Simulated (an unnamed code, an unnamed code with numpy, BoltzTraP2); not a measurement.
# Rb3SI (invented, antiperovskite type): deformation potentials from strained cells

Aim: how do the band edges of Rb3SI (invented, antiperovskite type) move and split under small strains? The cell was relaxed beforehand at this level; its volume lies 25.2 % under that of the starting entry.

Calculated with the unnamed code; DFT LDA, scalar-relativistic, plane waves, PAW.

This is a report of a sequence of runs, with most program output left out.

### Step 1. The starting structure

Symmetry: Pm-3m, No. 221, cubic system. Conventional cell: a = 6.100 Å, b = 6.100 Å, c = 6.100 Å, α = 90.00°, β = 90.00°, γ = 90.00°. Nearest to I lie 12 Rb at 4.31 Å. Nearest to S lie 6 Rb at 3.05 Å. Nearest to Rb lie 2 S at 3.05 Å and 8 Rb at 4.31 Å and 4 I at 4.31 Å. Farther neighbours and most contacts between anions are not listed.

### Step 2. Tight relaxation

The runs that follow take small differences, which need a base closer to rest than an ordinary relaxation gives.

File input.yaml:

```yaml
crystal:
  lattice:
    - [6.0996100136, 0.0, 0.0]
    - [0.0, 6.0996100136, 0.0]
    - [0.0, 0.0, 6.0996100136]
  atoms:
    - { symbol: I, position: [0.0, 0.0, 0.0] }
    - { symbol: S, position: [0.5, 0.5, 0.5] }
    - { symbol: Rb, position: [0.5, 0.5, 0.0] }
    - { symbol: Rb, position: [0.5, 0.0, 0.5] }
    - { symbol: Rb, position: [0.0, 0.5, 0.5] }
kpoints:
  mp_grid: { grid: [6, 6, 6] }
hamiltonian:
  xc: lda
scf:
  occupations: { method: fixed }
output:
  forces: true
  stress: true
  eigenvalues: true
relax:
  adjacent_minimum: "off"
  f_tol: 0.001
  max_steps: 60
  cell: { stress_tol: 0.01 }
```

Started as:

```sh
> dft run input.yaml --threads 4 --pin off --max-ram 9216MiB --backend cpu --events-out ev --progress --plain --runs-dir out
```

Wall time 8.3 s (4 threads of Intel Xeon Platinum 8259CL at 2.50GHz (Skylake/Cascade Lake), shared host); peak memory 0.6 GiB.

Little changed from the start: no atom moved by 0.005 Å and no cell edge by 0.1 %.

Numbers from this step:

```yaml
free_energy: -17743.2577 eV
pressure: -0.008409 GPa
energy_per_atom: -3548.6515 eV
volume_per_atom: 45.37 Å³
vbm_k: 0, 0, 0
cbm_k: 0, 0, 0
gap_on_the_ground_state_mesh: 1.024 eV
direct_gap_on_the_ground_state_mesh: 1.024 eV
```

### Step 3. Effective masses

Central differences along 13 directions give the curvature at each extremum. Two step lengths are used, which the caption names.

File input.yaml:

```yaml
crystal:
  lattice:
    - [6.0988386728, 0.0, 0.0]
    - [0.0, 6.0988386728, 0.0]
    - [0.0, 0.0, 6.0988386728]
  atoms:
    - { symbol: I, position: [0.0, 0.0, 0.0] }
    - { symbol: S, position: [0.5, 0.5, 0.5] }
    - { symbol: Rb, position: [0.5, 0.5, 0.0] }
    - { symbol: Rb, position: [0.5, 0.0, 0.5] }
    - { symbol: Rb, position: [0.0, 0.5, 0.5] }
kpoints:
  mp_grid: { grid: [6, 6, 6] }
hamiltonian:
  xc: lda
scf:
  occupations: { method: gaussian, width: 0.01 }
  n_extra_bands: 11
output:
  eigenvalues: true
  eigenstates:
    kpoints:
      - [0.0, 0.0, 0.0]
      - [0.007765283, 0.0, 0.0]
      - [0.0, 0.007765283, 0.0]
      - [0.0, 0.0, 0.007765283]
      - [0.005490884, 0.005490884, 0.0]
      - [0.005490884, -0.005490884, 0.0]
      - [0.005490884, 0.0, 0.005490884]
      - [0.005490884, 0.0, -0.005490884]
      [... 98 more points cut here ...]
checkpoint:
  read: start.run
  write: ck
  compress: false
  write_wavefunctions: false
  write_every: 100000
```

The job ended after 11 s (4 threads; peak memory 0.78 GiB).

This step gave:

- gap: 1.024 eV
- least direct gap at the extrema: 1.024 eV

Principal masses from central differences at 0.008 and 0.03 1/Å; none where several bands meet, where no mass tensor could be fitted or where the gap at the point is too small for a parabola. Band extrema:

```tsv
band	point	k1	k2	k3	valleys in the zone	degeneracy	E - E_VBM (eV)	direct gap there (eV)	m1 (m_e)	m2 (m_e)	m3 (m_e)	DOS mass of one valley (m_e)	conductivity mass (m_e)	non-parabolicity (1/eV)
conduction	Γ	0	0	0	1	1	1.024	1.024	0.305	0.305	0.305	0.305	0.305	-
valence	Γ	0	0	0	1	3	0	1.024	-	-	-	-	-	-
```

The refined gap is 1.024 eV, within a few meV of the value on the ground-state mesh. The valence top is threefold here, which spin–orbit coupling would split.

### Step 4. Strained cell: uniform, +0.5 %

Uniform scaling of the cell gives the volume potentials and the stiffness against it.

The cell differs from the one that the last finished run ended in (a 6.099 → 6.129 Å, b 6.099 → 6.129 Å, c 6.099 → 6.129 Å).

File input.yaml:

```yaml
crystal:
  lattice:
    - [6.1293328661, 0.0, 0.0]
    - [0.0, 6.1293328661, 0.0]
    - [0.0, 0.0, 6.1293328661]
  atoms:
    - { symbol: I, position: [0.0, 0.0, 0.0] }
    - { symbol: S, position: [0.5, 0.5, 0.5] }
    - { symbol: Rb, position: [0.5, 0.5, 0.0] }
    - { symbol: Rb, position: [0.5, 0.0, 0.5] }
    - { symbol: Rb, position: [0.0, 0.5, 0.5] }
kpoints:
  mp_grid: { grid: [4, 4, 4] }
hamiltonian:
  xc: lda
scf:
  occupations: { method: gaussian, width: 0.01 }
  n_extra_bands: 9
output:
  forces: true
  stress: true
  eigenvalues: true
  eigenstates: { kpoints: [[0.0, 0.0, 0.0], [0.0, 0.0, 0.0]] }
  write_potential: true
  volumetric_format: npy
```

Wall time 2.1 s (4 threads); peak memory 0.6 GiB.

From the run's Fermi level; bands 1 to 25 are filled. Levels at the listed points:

```tsv
k1	k2	k3	band 23 (eV)	band 24 (eV)	band 25 (eV)	band 26 (eV)	band 27 (eV)	band 28 (eV)
0	0	0	-0.5146	-0.5146	-0.5146	0.5145	2.12	2.12
0	0	0	-0.5146	-0.5146	-0.5146	0.5145	2.12	2.12
```

The pressure is -0.21 GPa.

The run ends at a pressure of -0.21 GPa.

### Step 5. Strained cell: uniform, -0.5 %

The same strain reversed: the difference of the two runs gives the linear term.

The cell differs from the one that the last finished run ended in (a 6.129 → 6.068 Å, b 6.129 → 6.068 Å, c 6.129 → 6.068 Å).

Edit input.yaml of step 4 so:

```diff
@@ -2,5 +2,5 @@
   lattice:
-    - [6.1293328661, 0.0, 0.0]
-    - [0.0, 6.1293328661, 0.0]
-    - [0.0, 0.0, 6.1293328661]
+    - [6.0683444794, 0.0, 0.0]
+    - [0.0, 6.0683444794, 0.0]
+    - [0.0, 0.0, 6.0683444794]
   atoms:
```

Wall time 2 s (4 threads); peak memory 0.6 GiB; 6.7 s of CPU time.

From the run's Fermi level; bands 1 to 25 are filled. Levels at the listed points:

```tsv
k1	k2	k3	band 23 (eV)	band 24 (eV)	band 25 (eV)	band 26 (eV)	band 27 (eV)	band 28 (eV)
0	0	0	-0.5062	-0.5062	-0.5062	0.5061	2.066	2.066
0	0	0	-0.5062	-0.5062	-0.5062	0.5061	2.066	2.066
```

The pressure is 0.21 GPa.

The run ends at a pressure of 0.21 GPa.

### Step 6. Strained cell: along z, +0.5 %

A stretch along z lowers the symmetry: it can split degenerate edges and shift valleys on the z axis against those on x and y.

The cell differs from the one that the last finished run ended in (a 6.068 → 6.099 Å, b 6.068 → 6.099 Å, c 6.068 → 6.129 Å).

Edit input.yaml of step 5 so:

```diff
@@ -2,5 +2,5 @@
   lattice:
-    - [6.0683444794, 0.0, 0.0]
-    - [0.0, 6.0683444794, 0.0]
-    - [0.0, 0.0, 6.0683444794]
+    - [6.0988386728, 0.0, 0.0]
+    - [0.0, 6.0988386728, 0.0]
+    - [0.0, 0.0, 6.1293328661]
   atoms:
```

Elapsed: 2.9 s, on 4 threads; peak memory 0.63 GiB; 10 s of CPU time.

From the run's Fermi level; bands 1 to 25 are filled. Levels at the listed points:

```tsv
k1	k2	k3	band 23 (eV)	band 24 (eV)	band 25 (eV)	band 26 (eV)	band 27 (eV)	band 28 (eV)
0	0	0	-0.5329	-0.5076	-0.5076	0.5075	2.093	2.105
0	0	0	-0.5329	-0.5076	-0.5076	0.5075	2.093	2.105
```

At this level the gap is 1.02 eV on the k-mesh of the self-consistent run, which can miss the band edges.

### Step 7. Strained cell: along z, -0.5 %

The cell differs from the one that the last finished run ended in (c 6.129 → 6.068 Å).

Edit input.yaml of step 6 so:

```diff
@@ -4,3 +4,3 @@
     - [0.0, 6.0988386728, 0.0]
-    - [0.0, 0.0, 6.1293328661]
+    - [0.0, 0.0, 6.0683444794]
   atoms:
```

Run time: 3.8 s. Hardware: 4 threads; peak memory 0.62 GiB.

From the run's Fermi level; bands 1 to 25 are filled. Levels at the listed points:

```tsv
k1	k2	k3	band 23 (eV)	band 24 (eV)	band 25 (eV)	band 26 (eV)	band 27 (eV)	band 28 (eV)
0	0	0	-0.5266	-0.5266	-0.5001	0.5001	2.07	2.082
0	0	0	-0.5266	-0.5266	-0.5001	0.5001	2.07	2.082
```

The run ends at a pressure of 0.07 GPa.

### Step 8. Strained cell: shear along [111], +0.5 %

A shear along [111] gives the trigonal potential and C44.

The cell differs from the one that the last finished run ended in (c 6.068 → 6.099 Å, α 90.0 → 89.4°, β 90.0 → 89.4°, γ 90.0 → 89.4°).

Edit input.yaml of step 7 so:

```diff
@@ -2,5 +2,5 @@
   lattice:
-    - [6.0988386728, 0.0, 0.0]
-    - [0.0, 6.0988386728, 0.0]
-    - [0.0, 0.0, 6.0683444794]
+    - [6.0988386728, 0.0304941934, 0.0304941934]
+    - [0.0304941934, 6.0988386728, 0.0304941934]
+    - [0.0304941934, 0.0304941934, 6.0988386728]
   atoms:
```

It took 2.4 s on 4 threads; peak memory 0.61 GiB; 8 s of CPU time.

From the run's Fermi level; bands 1 to 25 are filled. Levels at the listed points:

```tsv
k1	k2	k3	band 23 (eV)	band 24 (eV)	band 25 (eV)	band 26 (eV)	band 27 (eV)	band 28 (eV)
0	0	0	-0.5122	-0.5122	-0.5093	0.5093	2.093	2.093
0	0	0	-0.5122	-0.5122	-0.5093	0.5093	2.093	2.093
```

The run ends at a pressure of 0.00 GPa.

### Step 9. Strained cell: shear along [111], -0.5 %

The cell differs from the one that the last finished run ended in (α 89.4 → 90.6°, β 89.4 → 90.6°, γ 89.4 → 90.6°).

Edit input.yaml of step 8 so:

```diff
@@ -2,5 +2,5 @@
   lattice:
-    - [6.0988386728, 0.0304941934, 0.0304941934]
-    - [0.0304941934, 6.0988386728, 0.0304941934]
-    - [0.0304941934, 0.0304941934, 6.0988386728]
+    - [6.0988386728, -0.0304941934, -0.0304941934]
+    - [-0.0304941934, 6.0988386728, -0.0304941934]
+    - [-0.0304941934, -0.0304941934, 6.0988386728]
   atoms:
```

Elapsed: 2.7 s, on 4 threads; peak memory 0.6 GiB; 9 s of CPU time.

From the run's Fermi level; bands 1 to 25 are filled. Levels at the listed points:

```tsv
k1	k2	k3	band 23 (eV)	band 24 (eV)	band 25 (eV)	band 26 (eV)	band 27 (eV)	band 28 (eV)
0	0	0	-0.5122	-0.5099	-0.5099	0.5099	2.094	2.094
0	0	0	-0.5122	-0.5099	-0.5099	0.5099	2.094	2.094
```

The run ends at a pressure of 0.00 GPa.

### Step 10. Deformation potentials

Levels of different cells share no zero. Differences between bands need none; single edges are taken against the potential at the nuclei and a deep semicore band.

This step: DFT LDA, scalar-relativistic, plane waves, PAW (unnamed code with numpy post-processing).

Numbers from this step:

```yaml
bulk_modulus: 13.9 GPa
conduction_volume_potential: -2.251 eV, from the deepest semicore band
valence_volume_potential: -2.811 eV, from the deepest semicore band
c11: 38 GPa
c12: 2 GPa
c44: 2.8 GPa
shear_deformation_potential_b: -1.729 eV (Bir-Pikus, valence band at Γ)
shear_deformation_potential_d: 0.099 eV (Bir-Pikus, valence band at Γ)
effective_acoustic_potentials: 2.25, 4.07 eV, electrons and holes, as the scattering model takes them: the volume part, with a shear part where a uniaxial potential or b and d were obtained; below cubic symmetry the r.m.s. over the strain directions that were run, each counted once
volume_deformation_potential_of_the_gap: 0.559 eV, dE_gap/dlnV
pressure_coefficient_of_the_gap: -40.1 meV/GPa
```

Central differences at +-0.005; hydro per unit volume strain; trig: xy = yz = xz; mean over a degenerate set; potential at the nuclei: smooth potential under a Gaussian of 0.2 Å, mean over atoms; neither reference gives absolute potentials. Deformation, by row:

```tsv
strain	band	point	kx (Å⁻¹)	ky (Å⁻¹)	kz (Å⁻¹)	dE/d(strain), from the electrostatic potential at the nuclei (eV)	the same from the deepest semicore band (eV)	lowest branch less the mean (eV)	highest branch less the mean (eV)
hydro	conduction	Γ	0	0	0	0.304	-2.251	-	-
hydro	valence	Γ	0	0	0	-0.255	-2.811	0	0
zz	conduction	Γ	0	0	0	0.321	-2.178	-	-
zz	valence	Γ	0	0	0	-0.244	-2.742	-3.457	1.729
trig	conduction	Γ	0	0	0	0.001	0.006	-	-
trig	valence	Γ	0	0	0	0	0.005	-0.171	0.342
```

One per cent more volume, by uniform scaling, moves the gap of 1.02 eV by +6 meV.

### Step 11. Results

| Quantity | Value |
| --- | --- |
| bulk modulus | 13.9 GPa |
| conduction volume potential | -2.251 eV, from the deepest semicore band |
| valence volume potential | -2.811 eV, from the deepest semicore band |
| C11 | 38 GPa |
| C12 | 2 GPa |
| C44 | 2.8 GPa |
| shear deformation potential b | -1.729 eV (Bir-Pikus, valence band at Γ) |
| shear deformation potential d | 0.099 eV (Bir-Pikus, valence band at Γ) |
| effective acoustic potentials | 2.25, 4.07 eV, electrons and holes, as the scattering model takes them: the volume part, with a shear part where a uniaxial potential or b and d were obtained; below cubic symmetry the r.m.s. over the strain directions that were run, each counted once |
| volume deformation potential of the gap | 0.559 eV, dE_gap/dlnV |
| pressure coefficient of the gap | -40.1 meV/GPa |

In words: The gap changes by 0.56 eV per unit of uniform volume strain, and by -40 meV per GPa of hydrostatic pressure. Uniform shrinking of the cell narrows the gap. Differences between bands need no reference. Shifts of a single edge depend on the reference, and neither one used here is absolute. Spin–orbit coupling is left out, which can shift and split bands of the heavier elements. The structure was built on a prototype and is not known to exist; its stability against other structures was not tested. A zone-centre mode is imaginary: this structure is unstable and would distort.

[Launcher and loader lines and one remark on files are left out of these logs.]

[Logs are printed without paths, hosts, clocks, repeated set-up lines and the standing remarks that a program may print on its own settings, such as how far it seeks lower states.]

[Hosts, paths, dates, database ids (printed as entryN), source tags and the programs' standing remarks are cut or masked in the printed files.]
